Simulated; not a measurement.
# 1T-SnSe2 antidot lattice, bare edges (41 atoms): cheaper and dearer calculations compared, part 3 of 3

Aim: see how far forces and energy of 1T-SnSe2 antidot lattice, bare edges (41 atoms) move when the settings change, and what each change costs. A setting counts as converged where the r.m.s. difference of forces stays under 1 % of the r.m.s. force.

Kohn-Sham DFT, PBE, PAW (set soft_2, large core), plane waves.

The cell: 15 Sn and 26 Se. Beside vacuum, support functions can miss their usual error bounds without a warning. The main run has no spin polarisation. Only the Γ point is sampled in the main run, in a cell whose shortest periodic width is 13 Å.

So far. Step 9 (Cutoff 300 eV): Forces differ from the reference by 9.9 meV/Å r.m.s., 2.9 % of their size, over a tolerance of 1 %; the energy by +40 meV/atom. The setting is coarser than the default on purpose. Step 10 (K-mesh 2×2×1): Forces differ from the reference by 89 meV/Å r.m.s., 26 % of their size, far over a tolerance of 1 %; the energy by -1.9 meV/atom. It took 53 s and 21 cycles; the reference's time can't be set against it, since the two runs asked for unlike analyses.

### 12. The reference in detail

The comparisons rest on this run, so its electronic structure is set out here.

Neighbours are counted within 3.18 Å (Se-Sn).

Length of the force by element and coordination:

```csv
element,coordination,atoms,mean length of the force (eV/Å),spread,least,most
Se,all,26,0.592,0.281,0.197,1.25
Sn,all,15,0.44,0.158,0.201,0.754
Sn,4,6,0.530,0.161,0.269,0.754
Sn,6,9,0.380,0.124,0.201,0.645
```

Löwdin charges by element and coordination (they lack the spilled electrons, 0.049 e an atom on average):

```csv
element,coordination,atoms,mean charge (e),spread,least,most
Se,all,26,-0.282,0.0113,-0.307,-0.266
Sn,all,15,0.624,0.124,0.445,0.745
Sn,4,6,0.473,0.0171,0.445,0.492
Sn,6,9,0.725,0.0127,0.712,0.745
```

States in the cell by windows of 1 eV, zero at the Fermi level; the larger projections on atomic orbitals stand beside the total:

```csv
from (eV),to (eV),total,Se p,Sn p,Sn s,Se s
-18,-15,0.0,0.0,0.0,0.0,0.0
-15,-14,1.4,0.1,0.0,0.4,0.9
-14,-13,12.7,0.5,1.9,2.0,8.3
-13,-12,37.0,0.3,5.3,0.8,30.3
-12,-11,0.9,0.0,0.1,0.0,0.8
-11,-8,0.0,0.0,0.0,0.0,0.0
-8,-7,14.2,4.9,0.1,8.2,0.9
-7,-6,15.5,5.1,0.1,7.2,3.0
-6,-5,0.7,0.4,0.2,0.1,0.1
-5,-4,17.4,11.1,5.3,0.1,0.6
-4,-3,25.5,17.5,6.5,0.3,0.8
-3,-2,29.8,22.3,6.1,0.3,0.7
-2,-1,43.2,39.9,2.1,0.4,0.3
-1,0,17.8,14.2,1.3,1.8,0.1
0,1,9.1,5.3,1.0,2.4,0.1
1,2,14.7,7.6,2.1,4.1,0.3
2,3,10.2,2.9,5.5,0.8,0.4
3,4,17.8,3.5,10.9,0.2,1.5
```

Between -23 and -18 eV lie 150 more states.

The levels nearest the highest filled one (over half full), pooled over k-points and spins:

```csv
level less the highest filled one (eV),occupation
-0.788,2
-0.696,2
-0.213,2
-0.136,2
-0.120,2
0,1.83
0.0978,0.167
0.197,0
0.588,0
0.958,0
0.999,0
1.22,0
```

Planar average of the electrostatic potential energy along the normal, with the Fermi level as zero, after a running mean with a triangular window 4 Å wide at its base:

```csv
height (Å),potential energy (eV)
0.0,5.32
0.4,5.32
0.8,5.32
1.3,5.32
1.7,5.32
2.1,5.31
2.5,5.30
2.9,5.27
3.4,5.14
3.9,4.48
4.4,3.43
4.8,1.96
5.2,0.22
5.6,-1.54
6.0,-2.84
6.5,-3.48
6.9,-3.66
7.3,-3.65
7.7,-3.63
8.1,-3.64
8.6,-3.54
9.0,-3.10
9.4,-2.04
9.8,-0.40
10.2,1.39
10.7,2.96
11.1,4.18
11.7,5.05
12.1,5.25
12.5,5.31
12.9,5.32
13.3,5.33
13.8,5.33
14.2,5.33
14.6,5.33
15.0,5.32
```

Valence density in the ac plane at fractional y = 0.000, with atoms of Sn and Se within 0.2 Å of it. It is the smooth field of the valence electrons, not physical close to the nuclei.

Ten steps, logarithmic in the rise over the least value, from '0' (0 e/Å³) to '9' (11 e/Å³), each cell a mean:
```
0000000000000000000000000000000000000
0000000000000000000000000000000000000
0000000000000000000000000000000000000
0000000000000000000000000000000000000
0000000000000000000000000000000000000
0000000000000000000000000000000000000
0000000000000000000000000000000000000
0000000001123221000000000000122221000
0000000012344442100000000001344443210
1111000012432343211111000002343244321
5421100012344443345532100001234443335
9852111111122222479973211111122222369
9743233221100012479863233322110011358
3323443442100001233333444443210001123
1123432343100000111112442243210000111
0012344432000000000001344432100000000
0000112110000000000000112210000000000
0000000000000000000000000000000000000
0000000000000000000000000000000000000
0000000000000000000000000000000000000
0000000000000000000000000000000000000
0000000000000000000000000000000000000
0000000000000000000000000000000000000
0000000000000000000000000000000000000
```
Columns run along a (13.2 Å), rows up along c (15.2 Å). Atoms in or near the plane, at fractional coordinates: Sn at (0.00, 0.50), Se at (0.17, 0.40), Se at (0.34, 0.60), Sn at (0.50, 0.50), Se at (0.66, 0.40), Se at (0.84, 0.60).

Electrostatic potential energy in the ac plane at fractional y = 0.000, with atoms of Sn and Se within 0.2 Å of it. With pseudopotentials it is smooth inside the atoms' cores, unlike the true potential.

Values in eV, 13 rows by 16 columns, each cell a mean:
```
  5   5   5   5   4   4   4   4   4   4   4   4   4   5   5   5
  5   5   5   5   5   5   5   5   4   5   5   5   5   5   5   5
  5   5   5   5   5   5   5   5   5   5   5   5   5   5   5   5
  4   4   4   4   4   4   4   4   4   4   4   4   4   4   4   4
  3   4   4   3 -11 -30 -10   3   3   4   4   3 -10 -30 -10   3
 -9  -1   3   2 -15 -37 -15  -8  -9  -1   3   2 -14 -37 -16  -8
 -3  -9  -1   0   1   1  -4  -9  -2 -10  -1   0   1   1  -4  -9
 -6  -9 -42 -30   1   3   2  -5  -7 -10 -43 -29   1   3   2  -5
  4   0 -20 -12   3   4   4   4   3  -1 -21 -11   3   4   4   4
  4   4   4   4   4   4   4   4   4   4   4   4   4   4   4   4
  5   5   5   5   5   5   5   4   4   4   4   4   4   4   5   5
  5   5   5   5   5   4   4   4   4   4   4   4   4   4   5   5
  5   5   5   5   4   4   4   4   4   4   4   4   4   4   5   5
```
Columns run along a (13.2 Å; values clipped at the 3rd and 97th percentile), rows up along c (15.2 Å). Atoms in or near the plane, at fractional coordinates: Sn at (0.00, 0.50), Se at (0.17, 0.40), Se at (0.34, 0.60), Sn at (0.50, 0.50), Se at (0.66, 0.40), Se at (0.84, 0.60).

Mean Löwdin charges: Se -0.28, Sn +0.62 e (they miss 0.55 % of the electrons, so they add up to more than the cell's charge). Within 0.4 eV of the Fermi level the largest share is Se p (65 % of the projected weight). The potential stands 5.33 eV above the Fermi level over the upper face and 5.32 eV under the lower one, a reading of the work function, with no dipole correction.

### 13. Local order

These statistics describe the geometry on which the runs were made.

Normalised to the volume that the atoms fill. Pair distribution functions g(r), in bins of 0.2 Å:

```csv
r (Å),total,Se-Se,Se-Sn,Sn-Sn
2.60,2.21,0.00,4.78,0.00
2.80,3.06,0.00,6.60,0.00
3.00,0.00,0.00,0.00,0.00
3.20,0.00,0.00,0.00,0.00
3.40,0.00,0.00,0.00,0.00
3.60,0.00,0.00,0.00,0.00
3.80,4.89,8.58,0.00,10.70
4.00,0.00,0.00,0.00,0.00
4.20,0.00,0.00,0.00,0.00
4.40,0.00,0.00,0.00,0.00
4.60,1.28,0.00,2.75,0.00
4.80,0.35,0.00,0.77,0.00
5.00,0.00,0.00,0.00,0.00
5.20,0.00,0.00,0.00,0.00
5.40,0.56,1.39,0.00,0.00
5.60,0.00,0.00,0.00,0.00
5.80,0.00,0.00,0.00,0.00
6.00,1.93,0.00,4.17,0.00
6.20,0.03,0.00,0.06,0.00
6.40,0.00,0.00,0.00,0.00
6.60,1.84,3.38,0.00,3.58
6.80,0.00,0.00,0.00,0.00
7.00,0.00,0.00,0.00,0.00
7.20,0.00,0.00,0.00,0.00
7.40,0.00,0.00,0.00,0.00
7.60,0.87,1.27,0.00,2.67
7.80,0.00,0.00,0.00,0.00
```

Bonds by pair of elements; cutoffs follow the first minimum of g(r), held within bounds set by covalent radii, and pairs that aren't listed don't count as bonded:

```csv
pair A-B,cutoff (Å),bonds,mean length (Å),spread (Å),shortest (Å),B about A,A about B
Se-Sn,3.18,78,2.71,0.026,2.64,3,5.2
```

How many atoms have how many bonded neighbours:

```csv
element,mean,3,4,6
Se,3,26,0,0
Sn,5.2,0,6,9
```

Bond angles (no mean is given where the spread exceeds 20°):

```csv
angle,count,mean (°),spread (°)
Se-Sn-Se,171,-,-
Sn-Se-Sn,78,89.5,0.8
```

Bond length by coordination (bonds to H left out):

```csv
element,coordination,atoms,mean bond length (Å)
Sn,4,6,2.71
Sn,6,9,2.71
```

First main peaks of g(r), for some of the pairs, lie near 3.82 Å (Se-Se), 2.71 Å (Se-Sn) and 3.81 Å (Sn-Sn). With the cutoffs above, all Se atoms have 3 and 60 % of Sn atoms have 6 bonded neighbours.

The surroundings of Se38, which bears the longest force, nearest first, numbered as they follow in the input and with coordinates relative to it.

```csv
atom,x,y,z,distance (Å),bonds,Löwdin charge (e),Fx,Fy,Fz (eV/Å)
Se38,0.00,0.00,0.00,0.00,3,-0.27,0.12,0.28,-1.21
Sn33,1.07,-1.88,1.54,2.66,4,0.49,0.65,0.00,0.17
Sn39,1.12,1.92,1.53,2.70,6,0.72,-0.08,0.11,0.44
Sn36,-2.21,0.01,1.57,2.71,4,0.44,-0.05,0.26,-0.06
Se41,3.29,1.91,0.00,3.81,3,-0.29,0.08,-0.27,-0.58
Se35,3.30,-1.90,-0.02,3.81,3,-0.27,-0.30,-0.19,-0.35
Se24,-0.03,3.83,-0.02,3.83,3,-0.27,0.16,-0.07,-0.59
Se37,-1.10,1.90,3.14,3.83,3,-0.29,0.03,-0.03,0.25
Se21,-3.32,1.91,-0.01,3.83,3,-0.29,0.16,-0.17,-0.31
Se40,2.21,0.01,3.15,3.85,3,-0.28,-0.32,-0.28,0.28
```

The column of bonds counts only the pairs Se-Sn within 3.18 Å; other neighbours, such as metal atoms beside each other in a compound, aren't counted, and periodic images can show an atom twice.

### 14. What came out

```
free energy per atom                          : -3839.1818 eV/atom
r.m.s. force component                        : 0.3428 eV/Å
potential in mid-vacuum, over the Fermi level : 5.324 eV
wall time of the 9 DFT runs                   : 4.7 min
```

What this shows: Tightening the reference moves its forces by 0.29 % with a cutoff of 600 eV and 26 % with the k-mesh 2×2×1, so it isn't converged in k-sampling. Of the other numerical variants, support functions low (0.30 %) stays within 1 % of the reference; cutoff 300 eV (2.9 %) lies over 1 %. Among the changes of functional, dispersion, potentials or spin set against this reference that can be judged, functional PBEsol moves the forces most, by 151 meV/Å r.m.s. (44 %). Left aside here: r2SCAN+rVV10 (small core, 500 eV) (162 meV/Å). At 41 atoms the run with support functions low takes roughly 3.0 times the time of plane waves (whose run also made extra analyses, so the like-for-like ratio is larger), in 13 SCF cycles against 19. Differences between support functions and plane waves include what basis error the plane-wave run still has.

Counting bands leaves a spacing of only 0.098 eV (at Γ alone), which the smearing bridges: 2 levels are partly filled by over 2 %, so a gap, if any, is small at this level. The potential stands 5.33 eV above the Fermi level over the upper face and 5.32 eV under the lower one, a reading of the work function, with no dipole correction. With the cutoffs above, all Se atoms have 3 and 60 % of Sn atoms have 6 bonded neighbours.

**Limits.** The geometry was built by rule, was displaced at random and isn't relaxed at this level: its force components are 0.34 eV/Å r.m.s.

Wall times in the study that this comes from, which may hold more runs than are used here (Sn15Se26, 41 atoms), all on 8 threads of Intel Xeon Platinum 8559C (Emerald Rapids), shared host:

| run | level | k-mesh | cutoff | wall time |
| --- | --- | --- | --- | --- |
| SCF and DOS | PBE | 1×1×1 | 420 eV | 11 s |
| SCF and DOS | r2SCAN+rVV10 | 1×1×1 | 500 eV | 2.2 min |
| SCF and DOS | PBEsol | 1×1×1 | 420 eV | 9.5 s |
| SCF and DOS | revPBE | 1×1×1 | 420 eV | 9.8 s |
| SCF and DOS | RPBE | 1×1×1 | 420 eV | 9.8 s |
| SCF and DOS | PBE | 1×1×1 | 600 eV | 17 s |
| SCF and DOS | PBE, low-accuracy support functions | 1×1×1 | 420 eV | 33 s |
| SCF and DOS (altered settings) | PBE | 1×1×1 | 300 eV | 6.1 s |
| SCF and DOS | PBE | 2×2×1 | 420 eV | 53 s |

[Logs are printed without paths, hosts, clocks, repeated set-up lines and the standing remarks that a program may print on its own settings, such as how far it seeks lower states.]

[Hosts, paths, dates, database ids (printed as entryN), source tags and the programs' standing remarks are cut or masked in the printed files.]
